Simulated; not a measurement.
# Photoemission of C(111) with F, part 2 of 4

Wanted: the XPS lines and the band structure of C(111) with F.

DFT, PBE, plane-wave PAW, scalar-relativistic; PAW set soft_1.

So far, gap on the k-mesh (eV): step 2 (relaxing the atoms) 2.46.

## Step 3: Layer-resolved bands, DOS and potential

This is the main run. States are solved along the surface zone's path and weighed by where they lie along the normal, since photoemission sees the top layers. The cell holds 4 small cells, so the bands are unfolded.

input.yaml

```yaml
crystal:
  lattice:
    - [5.044499777, 0.0, 0.0]
    - [2.5222498885, 4.3686649563, 0.0]
    - [0.0, 0.0, 21.0236689229]
  atoms:
    - { symbol: F, position: [0.0, 0.0, 0.6713244789] }
    - { symbol: F, position: [0.5, 0.0, 0.6713244789] }
    - { symbol: F, position: [0.0, 0.5, 0.6713244789] }
    - { symbol: F, position: [0.5, 0.5, 0.6713244789] }
    - { symbol: C, position: [0.0, 0.0, 0.6061365094] }
    - { symbol: C, position: [0.5, 0.0, 0.6061365094] }
    - { symbol: C, position: [0.0, 0.5, 0.6061365094] }
    - { symbol: C, position: [0.5, 0.5, 0.6061365094] }
    - { symbol: C, position: [0.8333333333, 0.3333333333, 0.5820841792] }
    - { symbol: C, position: [0.3333333333, 0.3333333333, 0.5820841792] }
    - { symbol: C, position: [0.8333333333, 0.8333333333, 0.5820841792] }
    - { symbol: C, position: [0.3333333333, 0.8333333333, 0.5820841792] }
    - { symbol: C, position: [0.8333333333, 0.3333333333, 0.5082752645] }
    - { symbol: C, position: [0.3333333333, 0.3333333333, 0.5082752645] }
    - { symbol: C, position: [0.8333333333, 0.8333333333, 0.5082752645] }
    - { symbol: C, position: [0.3333333333, 0.8333333333, 0.5082752645] }
    - { symbol: C, position: [0.1666666667, 0.1666666667, 0.4837692134] }
    - { symbol: C, position: [0.6666666667, 0.1666666667, 0.4837692134] }
    - { symbol: C, position: [0.1666666667, 0.6666666667, 0.4837692134] }
    - { symbol: C, position: [0.6666666667, 0.6666666667, 0.4837692134] }
    - { symbol: C, position: [0.1666666667, 0.1666666667, 0.410244859] }
    - { symbol: C, position: [0.6666666667, 0.1666666667, 0.410244859] }
    - { symbol: C, position: [0.1666666667, 0.6666666667, 0.410244859] }
    - { symbol: C, position: [0.6666666667, 0.6666666667, 0.410244859] }
    - { symbol: C, position: [0.0, 0.0, 0.385755694] }
    - { symbol: C, position: [0.5, 0.0, 0.385755694] }
    - { symbol: C, position: [0.0, 0.5, 0.385755694] }
    - { symbol: C, position: [0.5, 0.5, 0.385755694] }
    - { symbol: H, position: [0.0, 0.0, 0.332958059] }
    - { symbol: H, position: [0.5, 0.0, 0.332958059] }
    - { symbol: H, position: [0.0, 0.5, 0.332958059] }
    - { symbol: H, position: [0.5, 0.5, 0.332958059] }
kpoints:
  mp_grid: { grid: [6, 6, 1] }
scf:
  occupations: { method: fermi_dirac, width: 0.02 }
  n_extra_bands: 23
hamiltonian:
  xc: pbe
  pseudopotentials: { kind: paw, paw: { folder: soft_1 } }
output:
  forces: true
  write_potential: true
  volumetric_format: []
  dos:
    projected:
      site_lists:
        adsorbate: [0, 1, 2, 3]
        layer_1: [4, 5, 6, 7]
        layer_2: [8, 9, 10, 11]
        layer_3: [12, 13, 14, 15]
        middle: [16, 17, 18, 19]
        other_layers: [20, 21, 22, 23, 24, 25, 26, 27, 28, 29, 30, 31]
    de: 0.05
    e_range: [-30, 12]
    method: { smearing: { sigma: 0.12, scheme: gaussian } }
  eigenstates:
    kpoints:
      - [0.33333333, -0.33333333, 0.0]
      - [0.25, -0.375, 0.0]
      - [0.16666667, -0.41666667, 0.0]
      - [0.08333333, -0.45833333, 0.0]
      - [0.0, 0.5, 0.0]
      - [-0.08333333, 0.45833333, 0.0]
      # [... 29 more points ...]
      - [0.25, 0.5, 0.0]
      - [0.29166667, -0.41666667, 0.0]
    e_range: [-8.0, 6.0]
    unfold:
      supercell_matrix: [[2, 0, 0], [0, 2, 0], [0, 0, 1]]
      layers:
        axis: 3
        edges: [0.142696, 0.438968, 0.439068, 0.56127, 0.56137, 0.861584]
efield:
  axis: 3
  dipole_correction: true
```

Launch:

```sh
> dft run input.yaml --threads 4 --pin off --max-ram 11264MiB --backend cpu --events-out ev --progress --plain --runs-dir out
```

Numbers of over 12 decimals in the logs are rounded to 6 here.

The log of the run:

```text
[...]
Crystal: 32 atoms, lattice volume = 463.314 Å³
Basis set: ecut = 420 eV, 9137 PW (Γ), exchange–correlation on 72×72×288 points (8 copies of the dense FFT grid, shifted against one another)
Bands: 87, of which v1, the nominal top of the filled ones, is band 64 counted from 1 (63 counted from 0)
Symmetry: 24 space group operations
[...]
k-points: 7 of 36 (time reversal used)
[...]
SCF iter   1: F=—  HF=-9323.452983 eV  |F-HF|=—  |Δ(HF+E_count)|=         —  Δρ=9.10e-2  dr2=2.84e1  ethr=3.10e-3  p=0.000 e·Å  D=7.01e-7 V/Å  ΔV_dip=-0.00 eV  dr2_dipole=4.71e-1  V_vac-E_F(+/−)=6.79/6.79 eV  ⟨swp⟩=8.9  Hψ=3604  notcnv=0  defer=36
[...]
SCF iter  10: F=-9313.585384 eV  HF=-9313.585384 eV  |F-HF|=3.38e-9  |Δ(HF+E_count)|=   1.29e-7  Δρ=2.47e-6  dr2=2.34e-8  ethr=7.81e-11  p=-0.566 e·Å  D=-2.21e-1 V/Å  ΔV_dip=4.65 eV  dr2_dipole=2.97e-10  V_vac-E_F(+/−)=6.68/2.03 eV  ⟨swp⟩=35.0  Hψ=8442  notcnv=0
SCF 1 converged in 10 iterations: F = -9313.585384 eV  dr2 = 2.34e-8
[...]
NSCF: frozen V_eff on 37 k-points
efield: sawtooth ramp at fractional position 0.9521 (kept from the solve that this one continues, or follows in the run), width 0.1000; the density the first Hamiltonian is built on has a dipole p = -0.566 e·Å; the dipole correction subtracts the counter field D = -2.21e-1 V/Å, which shifts the + side's vacuum level by +4.65 eV against the − side's; the planar-averaged density in the ramp window peaks in size at 1.6e-5 e/Å³
SCF converged after 10 iterations
Free energy (F): -9313.585384 eV
[...]
Internal energy: -9313.585384 eV  (E = F + TS)
E sigma→0 (E₀):  -9313.585384 eV
Fermi energy:    2.079287 eV
Dipole field:    D = -0.221163 V/Å  (p = -0.566274 e·Å, saw-weighted, corrected)
Work function:   Φ+ = 6.6757 eV   Φ− = 2.0260 eV
[...]
--- Forces (eV/Å), atoms counted from 1 ---
  atom   1  F      0.00000000     0.00000000    -0.00420763
  atom   2  F      0.00000000     0.00000000    -0.00420763
  atom   3  F     -0.00000000     0.00000000    -0.00420763
  atom   4  F      0.00000000     0.00000000    -0.00420763
  atom   5  C     -0.00000000    -0.00000000     0.00546039
  atom   6  C     -0.00000000    -0.00000000     0.00546039
  atom   7  C     -0.00000000    -0.00000000     0.00546039
  atom   8  C      0.00000000    -0.00000000     0.00546039
  atom   9  C      0.00000000     0.00000000    -0.00439705
  atom  10  C      0.00000000     0.00000000    -0.00439705
  atom  11  C      0.00000000     0.00000000    -0.00439705
  atom  12  C      0.00000000     0.00000000    -0.00439705
  atom  13  C     -0.00000000    -0.00000000     0.01245624
  atom  14  C      0.00000000    -0.00000000     0.01245624
  atom  15  C      0.00000000    -0.00000000     0.01245624
  atom  16  C      0.00000000    -0.00000000     0.01245624
  atom  17  C      0.00000000     0.00000000    -0.00704258
  atom  18  C      0.00000000     0.00000000    -0.00704258
  atom  19  C      0.00000000     0.00000000    -0.00704258
  atom  20  C      0.00000000     0.00000000    -0.00704258
  atom  21  C     -0.00000000    -0.00000000    -0.88460705
  atom  22  C     -0.00000000    -0.00000000    -0.88460705
  atom  23  C     -0.00000000    -0.00000000    -0.88460705
  atom  24  C     -0.00000000    -0.00000000    -0.88460705
  atom  25  C      0.00000000     0.00000000     0.76541205
  atom  26  C      0.00000000     0.00000000     0.76541205
  atom  27  C      0.00000000     0.00000000     0.76541205
  atom  28  C      0.00000000     0.00000000     0.76541205
  atom  29  H      0.00000000    -0.00000000     0.11687930
  atom  30  H      0.00000000    -0.00000000     0.11687930
  atom  31  H      0.00000000    -0.00000000     0.11687930
  atom  32  H      0.00000000    -0.00000000     0.11687930
  max |Σ_I F_I| component: 1.85e-4 eV/Å
--- Band table (eV; the first three rows and the last of 7) ---
  k-point 0: bands = [... 60 lower, -0.1533, -0.1533, 0.8425, 0.8425, 3.3023, 5.1210, 5.9865, 5.9865, ... 19 higher]
  k-point 1: bands = [... 60 lower, -0.7939, -0.4105, 0.2498, 0.6306, 3.4757, 5.3353, 5.7617, 6.2404, ... 19 higher]
  k-point 2: bands = [... 60 lower, -1.0189, -0.8509, -0.7528, 0.1338, 3.9695, 5.4607, 5.8990, 6.1663, ... 19 higher]
  k-point 6: bands = [... 60 lower, -1.7958, -0.9517, -0.9517, -0.9517, 5.2580, 5.2580, 5.2580, 7.2339, ... 19 higher]
```

It took 2.7 min on 4 threads of AMD EPYC (Zen 3), shared host; peak memory 1.9 GiB; 10 min of CPU time.

In the SCF lines HF is the Harris–Foulkes energy and dr2 the Hartree energy of the density residual, in eV; the loop may stop once dr2 is under the threshold and the program's other checks hold. Hψ counts applications of the Hamiltonian.

Numbers from this step:

```
Fermi energy                                                        : 2.079 eV
gap on the k-mesh                                                   : 2.460 eV
zero of energy                                                      : valence-band maximum
share of occupied states in no projected shell                      : 0.004 of the occupied states in the window
ionisation potential, upper face                                    : 7.912 eV
upper vacuum level less the lowest empty level (Kohn–Sham affinity) : 5.452 eV
ionisation potential, lower face                                    : 3.262 eV
```

A(k,E), total over k along the path and E. Zero: valence-band maximum.

Values in eV⁻¹, 12 rows by 16 columns, each cell a mean:
```
0.21 0.64 0.69 0.76 1.35 1.03 1.07 1.09 0.89 1.07 1.01 1.42 1.52 1.23 0.59 0.18
0.03 0.04 0.27 0.58 0.46 0.98 1.10 1.07 1.03 0.83 1.13 0.85 0.68 0.13 0.04 0.03
0.01 0.01 0.03 0.33 0.69 0.23 0.39 0.29 0.37 0.75 0.21 0.07 0.05 0.03 0.02 0.01
0.01 0.01 0.02 0.04 0.22 0.78 0.82 0.82 0.60 0.09 0.04 0.03 0.02 0.02 0.01 0.01
0.01 0.01 0.02 0.03 0.05 0.10 0.16 0.13 0.07 0.04 0.03 0.02 0.02 0.02 0.01 0.01
0.01 0.01 0.02 0.03 0.06 0.21 0.94 0.57 0.13 0.06 0.04 0.03 0.03 0.02 0.02 0.01
0.02 0.02 0.04 0.09 0.50 1.53 1.97 1.85 1.08 0.48 0.12 0.07 0.06 0.04 0.03 0.02
0.05 0.08 0.40 0.92 1.74 1.75 1.58 1.64 1.85 1.09 0.87 0.82 0.79 0.48 0.09 0.05
0.78 0.87 1.04 1.51 1.44 2.12 2.03 2.21 1.85 1.73 1.53 0.79 0.47 0.62 0.85 0.78
0.99 1.22 1.23 0.95 1.71 1.92 1.51 1.68 1.93 1.46 1.37 1.57 1.58 1.39 0.99 0.99
1.06 0.75 0.96 1.96 1.72 0.66 0.17 0.25 1.06 1.76 1.38 1.34 1.58 1.28 1.39 1.13
1.78 1.47 1.67 1.20 1.58 0.83 0.80 0.80 1.10 1.09 1.30 1.60 1.66 1.66 1.14 1.75
```
Columns: k along the path (Å⁻¹) from 0 to 3.93; rows upwards: E (eV) from -6.46 to 6.32.

A(k,E), top over k along the path and E. Zero: valence-band maximum.

Values in eV⁻¹, 12 rows by 16 columns, each cell a mean:
```
0.04 0.10 0.06 0.24 0.46 0.43 0.32 0.36 0.33 0.22 0.29 0.36 0.41 0.29 0.11 0.04
0.01 0.01 0.01 0.02 0.04 0.13 0.30 0.24 0.16 0.25 0.23 0.22 0.20 0.04 0.01 0.01
0.00 0.00 0.01 0.01 0.01 0.02 0.04 0.03 0.02 0.02 0.02 0.02 0.02 0.01 0.01 0.00
0.00 0.00 0.01 0.01 0.01 0.02 0.03 0.03 0.02 0.01 0.01 0.01 0.01 0.01 0.00 0.00
0.01 0.01 0.01 0.01 0.01 0.03 0.04 0.03 0.02 0.01 0.01 0.01 0.01 0.01 0.01 0.01
0.01 0.01 0.01 0.02 0.03 0.12 0.56 0.34 0.07 0.03 0.02 0.02 0.01 0.01 0.01 0.01
0.01 0.02 0.02 0.05 0.36 0.96 0.84 0.96 0.73 0.36 0.08 0.05 0.04 0.03 0.02 0.01
0.04 0.06 0.30 0.68 1.01 0.57 0.33 0.41 0.80 0.66 0.70 0.70 0.69 0.42 0.07 0.04
0.64 0.70 0.73 0.86 0.43 0.45 0.55 0.50 0.42 0.65 0.52 0.33 0.23 0.46 0.71 0.64
0.82 0.80 0.67 0.29 0.56 1.16 1.35 1.36 0.94 0.53 0.61 0.53 0.48 0.54 0.70 0.82
0.20 0.21 0.29 0.64 0.77 0.42 0.10 0.16 0.56 0.79 0.64 0.58 0.71 0.49 0.37 0.22
0.65 0.53 0.49 0.53 0.74 0.40 0.37 0.37 0.55 0.42 0.58 0.82 0.82 0.76 0.40 0.64
```
Columns: k along the path (Å⁻¹) from 0 to 3.93; rows upwards: E (eV) from -6.46 to 6.32.

A(k,E), middle over k along the path and E. Zero: valence-band maximum.

Ten even steps from '_' (0.00 eV⁻¹) to '@' (1.66 eV⁻¹), each cell a mean:
```
____....____..::......::::::..________....::::..::--::..____
________________..::::......::::::..........::--==..________
________________________________....::..::----::____________
______________________________________..____________________
____________________________________________________________
____________________________________________________________
____________________________________________________________
____________________________________________________________
____________________________________________________________
____________________________________________________________
______________________..::::________________________________
____________________::--::::::..____________________________
__________________::::::::::::......________________________
______________....::::::....::::..__________________________
__________....::--::--**@@%%==------..______________________
______..__..::::::==****--++##++--::----..__________________
..______..::....--====......::====::..::======--::..______..
______::::____------..______..::--::::::....::----::....____
____::..____----::--__________..::--::::::......::--::..____
..::..__..====--::::__________..::::==::....::::....::::::..
++----::--==::..--..............--..::----::......____..--++
::::::::::..__--::______________..........::::----::..::--::
```
Columns: k along the path (Å⁻¹) from 0 to 3.93; rows upwards: E (eV) from -6.46 to 6.32.

A(k,E), bottom over k along the path and E. Zero: valence-band maximum.

Ten even steps from '_' (0.00 eV⁻¹) to '@' (1.32 eV⁻¹), each cell a mean:
```
__..--++--__..--......::--::::..__::----==##**==--====--..__
______..++--__..--..............::--..::++----====::________
________..**::__..--::........----..::--==::::..____________
____________**::____::------::..__..++++..__________________
____________..**==..____________..##==______________________
______________..++##::..__....++##::________________________
__________________::##########==..__________________________
______________________......________________________________
____________________________________________________________
____________________________________________________________
______________________......________________________________
____________________..::::::....____________________________
__________________..::**@@%%--..____________________________
________________..--**++::--##++::__________________________
______________::====**++####++++++++::______________________
__________..::::--****++--==##**====++==..__________________
________..::..::++==--______::==++::::--++++==--::..________
______::::....**----..________::==------::::--====::..______
__..--::__..**----::__________..::--::----------==++==--..__
**++::..::**++==--..____________::----..::--====--::====****
**++==--++++--::--::::::::::::::::------::......--::..--==**
....::--++::..==::................::::::..::--====**++----::
```
Columns: k along the path (Å⁻¹) from 0 to 3.93; rows upwards: E (eV) from -6.46 to 6.32.

Peaks of A(k,E) at the labelled points: for each region the eleven nearest the zero at most, each over 6 % of that point's highest, less those above the energy where the solved bands run out; weight and spread sum the levels within three half widths or 0.3 eV, so near peaks share levels. Peaks of the spectral function, the first 40 of 74 rows:

```tsv
point	weight on	E (eV)	A (1/eV)	weight near the peak	rms spread of levels (eV)
K	total	-5.94	2.624	2	0.203
K	total	-5.52	3.039	3	0.268
K	total	-5.32	2.913	2	0.122
K	total	-3.72	2.3	1	0
K	total	-3.14	2.27	1	0
K	top	-5.94	1.071	0.564	0.171
K	top	-5.56	0.491	0.645	0.244
K	top	-3.72	2.017	0.895	0
K	top	-3.14	1.88	0.832	0
K	middle	-5.94	1.13	0.945	0.203
K	middle	-5.54	1.234	1.087	0.241
K	middle	-3.72	0.186	0.071	0
K	middle	-3.12	0.351	0.158	0
K	bottom	-5.3	1.891	1.161	0.115
Γ	total	-5.86	2.155	1	0
Γ	total	-3.48	4.364	2	0
Γ	total	-2.2	5.192	3	0.094
Γ	total	-1	4.445	2	0
Γ	total	0	4.39	2	0
Γ	total	2.46	2.184	1	0
Γ	total	4.28	2.229	1	0
Γ	total	5.24	2.276	1	0
Γ	top	-5.86	0.98	0.453	0
Γ	top	-3.48	4.07	1.91	0
Γ	top	-2.36	0.753	0.42	0.099
Γ	top	-1	1.249	0.549	0
Γ	top	0	2.688	1.248	0
Γ	top	5.24	1.173	0.543	0
Γ	middle	-5.86	0.51	0.237	0
Γ	middle	-3.46	0.241	0.086	0
Γ	middle	-2.2	2.861	1.584	0.086
Γ	middle	-1	0.819	0.351	0
Γ	middle	0	1.128	0.516	0
Γ	middle	5.24	0.509	0.222	0
Γ	bottom	-5.86	0.664	0.31	0
Γ	bottom	-2.2	1.66	0.994	0.097
Γ	bottom	-1	2.374	1.099	0
Γ	bottom	0	0.57	0.235	0
Γ	bottom	2.46	1.854	0.866	0
Γ	bottom	4.28	0.772	0.349	0
```

The DOS has structure finer than the step of the table below, so its rows give means over 2 eV, whole bins alone (the curve runs from -27.1 to 7.66 eV). Peaks (eV: height): total -6.1: 16.1, -5.5: 18.8, -3.7: 15.9, 7.1: 19.9; C 2p -6.5: 10.6, -6.1: 10.9, -5.5: 13.8, 7.0: 9.85; F 2p -3.7: 7.16, -3.1: 4.11, -2.5: 4.99, -2.1: 4.71; C 2s -14.7: 4.78, -13.8: 3.69, -11.2: 3.34, -10.3: 4.19; H 1s 4.5: 1.21, 5.4: 0.950, 6.0: 0.867, 7.1: 1.09.

The DOS by E, zero at the valence-band maximum; means over each step; values in states/eV/cell:

```tsv
E (eV)	total	C 2p	F 2p	C 2s	H 1s	F 2s
-26	0.585	0.0795	0.0172	0.0815	6.1e-6	0.404
-24	3.41	0.389	0.0993	0.298	0	2.62
-22	3.1e-4	3.8e-5	0	2.6e-4	6.8e-6	0
-20	1.04	0.282	7.2e-4	0.725	0.0145	0.0108
-18	2.53	0.939	0.00687	1.48	0.0437	0.0480
-16	3.68	1.39	0.0283	2.09	0.0608	0.0873
-14	3.88	1.62	0.0508	2.03	0.0821	0.0779
-12	4.77	2.86	0.150	1.52	0.115	0.0844
-10	4.33	2.65	0.256	1.17	0.149	0.0742
-8	8.26	5.52	1.40	0.808	0.281	0.193
-6	12.2	8.69	2.24	0.618	0.486	0.0872
-4	11.3	7.23	3.31	0.343	0.331	0.0111
-2	7.30	4.00	2.98	0.146	0.140	0.00197
0	0.760	0.542	0.206	0.00767	2.2e-4	3.9e-5
2	0.315	0.0399	7.3e-4	0.0136	0.0676	2.5e-4
4	1.92	0.341	0.0107	0.213	0.356	0.00245
6	8.80	4.00	0.318	1.41	0.413	0.0869
```

Sums over each group's atoms; a table of it gives point samples, which can step over narrow peaks. Table of DOS of the group by E, zero at the valence-band maximum; 7 of 13 lines; values in states/eV:

```tsv
E (eV)	other layers: C 2p	adsorbate: F 2p	layer 2: C 2p	middle: C 2p	layer 3: C 2p	layer 1: C 2p	other layers: C 2s
-26	0	0	0	0	0	0	0
-24	0	0.0787	0.0417	1.1e-4	6.1e-4	0.238	0
-22	0	0	0	0	0	0	0
-20	0.0855	6.5e-4	0.0400	0.0490	0.0509	0.0439	0.215
-18	0.206	0.00599	0.0758	0.168	0.144	0.120	0.492
-16	0.637	0.0398	0.257	0.304	0.353	0.341	0.997
-14	0.383	0.0413	0.160	0.205	0.229	0.276	0.522
-12	0.447	0.103	0.547	0.474	0.405	0.400	0.284
-10	0.0738	0.0234	0.0433	0.0368	0.0256	0.0268	0.0406
-8	2.42	1.97	1.14	1.05	1.26	1.30	0.451
-6	3.14	2.89	1.71	1.26	1.69	1.36	0.208
-4	3.12	3.29	0.624	1.58	1.23	0.751	0.0725
-2	0.993	4.36	1.34	0.532	0.496	0.499	0.0177
0	0.0686	0.132	0.154	0.0914	0.0590	0.130	0
2	1.7e-5	0	2.8e-6	7.1e-6	0	0	6.0e-6
4	0.0939	0.00107	8.4e-4	0.00966	0.00803	0.00273	0.0608
6	1.01	0.277	0.314	0.456	0.443	0.856	0.619
```

(Part 2 of 4 ends here.)

[Logs are printed without paths, hosts, clocks, repeated set-up lines and the standing remarks that a program may print on its own settings, such as how far it seeks lower states.]

[Hosts, paths, dates, database ids (printed as entryN), source tags and the programs' standing remarks are cut or masked in the printed files.]

[Maps of the electrostatic potential energy from the program leave out the sawtooth potential of an applied field or a dipole correction, so their vacuum need not be flat; work functions include it.]
